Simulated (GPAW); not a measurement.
# Screening of a field by InCl3 monolayer, part 2 of 2

Wanted: the out-of-plane polarisability of InCl3 monolayer.

GPAW 26.7.0; GPAW, PAW setups; layer in a repeated cell with vacuum, relaxation of atoms and in-plane cell (the session's first sound run).

So far. Step 5 (In a field): The dipole is now -0.0821 e Å, against 0.0015 in the run without a field.

### 7. In a field

File run.py:

```python
import json
import numpy as np
from ase import Atoms
from gpaw import GPAW, PW
from gpaw.external import ConstantElectricField

slab = Atoms(
    ['Cl', 'Cl', 'Cl', 'In', 'In', 'Cl', 'Cl', 'Cl'],
    positions=[
        [4.18611, 0.00000, 7.00000],
        [-2.09305, 3.62527, 7.00000],
        [1.18871, 2.05890, 7.00000],
        [0.00000, 3.78946, 8.46242],
        [3.28176, 1.89473, 8.46242],
        [2.37741, -0.00000, 9.92485],
        [-1.18871, 2.05890, 9.92485],
        [2.09305, 3.62527, 9.92485]],
    cell=[[6.56352, 0.0, 0.0], [-3.28176, 5.68417, 0.0], [0.0, 0.0, 16.9248]],
    pbc=[True, True, False])

slab.calc = GPAW(mode=PW(400), xc='PBE', kpts={'size': (6, 6, 1), 'gamma': True},
                 occupations={'name': 'fermi-dirac', 'width': 0.05}, nbands='160%',
                 convergence={'density': 1e-05}, maxiter=200,
                 poissonsolver={'dipolelayer': 'xy'},
                 external=ConstantElectricField(0.05, [0, 0, 1]),
                 symmetry={'tolerance': 1e-3}, txt='slab.txt')
result = {}
energy = slab.get_potential_energy()
fermi = slab.calc.get_fermi_level()
v = slab.calc.get_electrostatic_potential().mean((0, 1)) - fermi
n = slab.calc.get_pseudo_density().mean((0, 1))
L = slab.cell[2, 2]
z = np.arange(len(v)) * L / len(v)
low, high = slab.positions[:, 2].min(), slab.positions[:, 2].max()
below, above = np.interp([low - 4.8, high + 4.8], z, v)
slopes = [np.interp(x, z, np.gradient(v, z)) for x in (low - 4.8, high + 4.8)]
eps = np.array([[slab.calc.get_eigenvalues(k, s) for k in range(len(slab.calc.get_ibz_k_points()))]
                for s in range(slab.calc.get_number_of_spins())]) - fermi
top, bottom = eps[eps < 0].max(), eps[eps > 0].min()
dipole = slab.get_dipole_moment()[2]
print(f'energy {energy:.4f} eV, Fermi level {fermi:.4f} eV, dipole {dipole:.5f} e A')
print(f'potential 4.8 A off the faces, from the Fermi level: lower {below:.4f} eV, upper {above:.4f} eV')
print(f'slope of the potential there: lower {slopes[0]:.5f}, upper {slopes[1]:.5f} eV/A')
print(f'nearest levels on the mesh: {top:.4f} and {bottom:.4f} eV')
print('magnetic moment', round(slab.get_magnetic_moment(), 3))
result.update(energy=energy, fermi=fermi, dipole=dipole, below=below, above=above, slopes=slopes, edges=[top, bottom],
              z=z.tolist(), v=v.tolist(), n=n.tolist(), positions=slab.positions.tolist(),
              forces=slab.get_forces(apply_constraint=False).tolist(), moments=slab.get_magnetic_moments().tolist())
json.dump(result, open('result.json', 'w'))
```

On the command line:

```bash
OMP_NUM_THREADS=1 OPENBLAS_NUM_THREADS=1 python run.py
```

The job ended after 3.1 min (1 thread of Arm Neoverse V2, shared host; peak memory 0.56 GiB).

### 8. In a field

run.py: that of step 7 with these lines changed.

```diff
@@ -24,3 +24,3 @@
                  poissonsolver={'dipolelayer': 'xy'},
-                 external=ConstantElectricField(0.05, [0, 0, 1]),
+                 external=ConstantElectricField(0.1, [0, 0, 1]),
                  symmetry={'tolerance': 1e-3}, txt='slab.txt')
```

It took 3 min on 1 thread; peak memory 0.56 GiB.

The dipole is now 0.0821 e Å, against 0.0015 in the run without a field.

### 9. Field on

run.py: that of step 8 with these lines changed.

```diff
@@ -24,3 +24,3 @@
                  poissonsolver={'dipolelayer': 'xy'},
-                 external=ConstantElectricField(0.1, [0, 0, 1]),
+                 external=ConstantElectricField(0.2, [0, 0, 1]),
                  symmetry={'tolerance': 1e-3}, txt='slab.txt')
```

Run time: 3.1 min. Hardware: 1 thread; peak memory 0.56 GiB.

The electrostatic potential energy of an electron (without an applied field's), less the Fermi level, planar mean by z:

z (Å), electrostatic potential energy of an electron (without an applied field's), less the Fermi level, planar mean (eV) and a bar from the least value:
```
      0.0        6.3 #############################
      0.5        6.7 ##############################
      1.0        6.7 ##############################
      1.5        6.7 ##############################
      2.0        6.7 ##############################
      2.5        6.7 ##############################
      3.0        6.7 ##############################
      3.5        6.7 ##############################
      4.0        6.7 ##############################
      4.5        6.7 ##############################
      5.0        6.6 ##############################
      5.5        6.4 ##############################
      6.0        5.4 ############################
      6.5        0.0 ###################
      7.0      -10.9 
      7.5       -2.7 ##############
      8.0       -3.1 #############
      8.5       -7.5 ######
      9.0       -2.4 ##############
      9.5       -4.2 ############
     10.0      -10.7 
     10.5        0.7 ####################
     11.0        4.9 ###########################
     11.5        5.7 ############################
     12.0        5.8 #############################
     12.5        5.9 #############################
     13.0        5.9 #############################
     13.5        5.9 #############################
     14.0        5.9 #############################
     14.5        5.9 #############################
     15.0        5.9 #############################
     15.5        5.9 #############################
     16.0        5.9 #############################
     16.5        5.9 #############################
```

The dipole is now 0.164 e Å, against 0.0015 in the run without a field.

### 10. Field on

run.py: that of step 9 with these lines changed.

```diff
@@ -24,3 +24,3 @@
                  poissonsolver={'dipolelayer': 'xy'},
-                 external=ConstantElectricField(0.2, [0, 0, 1]),
+                 external=ConstantElectricField(0.3, [0, 0, 1]),
                  symmetry={'tolerance': 1e-3}, txt='slab.txt')
```

Elapsed: 3 min, on 1 thread; peak memory 0.56 GiB.

The dipole is now 0.246 e Å, against 0.0015 in the run without a field.

### 11. The series

The members are put on one axis.

This step: induced dipole against applied field (GPAW 26.7.0).

Table of dipole along the normal by field:

```
field (V/Å)  dipole along the normal (e·Å)
     -0.200                         -0.164
     -0.100                        -0.0821
     -0.050                        -0.0410
      0.000                        0.00149
      0.050                         0.0410
      0.100                         0.0821
      0.200                          0.164
      0.300                          0.246
```

### 12. What came out

| Item | Value |
| --- | --- |
| work function, upper and lower face (Fermi level placed in the gap by the smearing) | 6.224 and 6.231 eV |
| ionisation energy from the upper face (highest filled level on the mesh) | 8.22 eV |
| electron affinity from the upper face (lowest empty Kohn-Sham level on the mesh) | 4.42 eV |
| dipole along the normal | 0.00149 e Å |
| induced dipole per field | 0.821 e Å per V/Å |
| out-of-plane polarisability per area, α/(ε0 A) | 3.98 Å |

**Reading.** The field induces 0.821 e Å per V/Å, a polarisable thickness α/(ε0 A) of 3.98 Å beside 2.92 Å between the outermost nuclei. A perfect conductor would give the distance between its two image planes; a dielectric of thickness t gives t(1 - 1/ε). The levels nearest the Fermi level on the mesh lie 3.80 eV apart, so the slab is gapped there: the smearing puts the Fermi level inside the gap, and from either face the ionisation energy is the work function plus 2.0 eV. Both are Kohn-Sham levels on the mesh, and semilocal gaps are too small, so the affinity tends to come out too large and the ionisation energy too small. The induced dipole is linear in the field over this range. The starting lattice was a guess from atomic radii; the relaxation moved it by 8 %. The small printed dipole stands for a step of -7.2 meV from the lower to the upper face, and the probes find -6.7 meV; values this small are near the numerical noise of both. The layer's cell and atoms come from the relaxation; spin-orbit coupling and temperature are left out.

[Logs are printed without paths, hosts, clocks, repeated set-up lines and the standing remarks that a program may print on its own settings, such as how far it seeks lower states.]

[Hosts, paths, dates, database ids (printed as entryN), source tags and the programs' standing remarks are cut or masked in the printed files.]
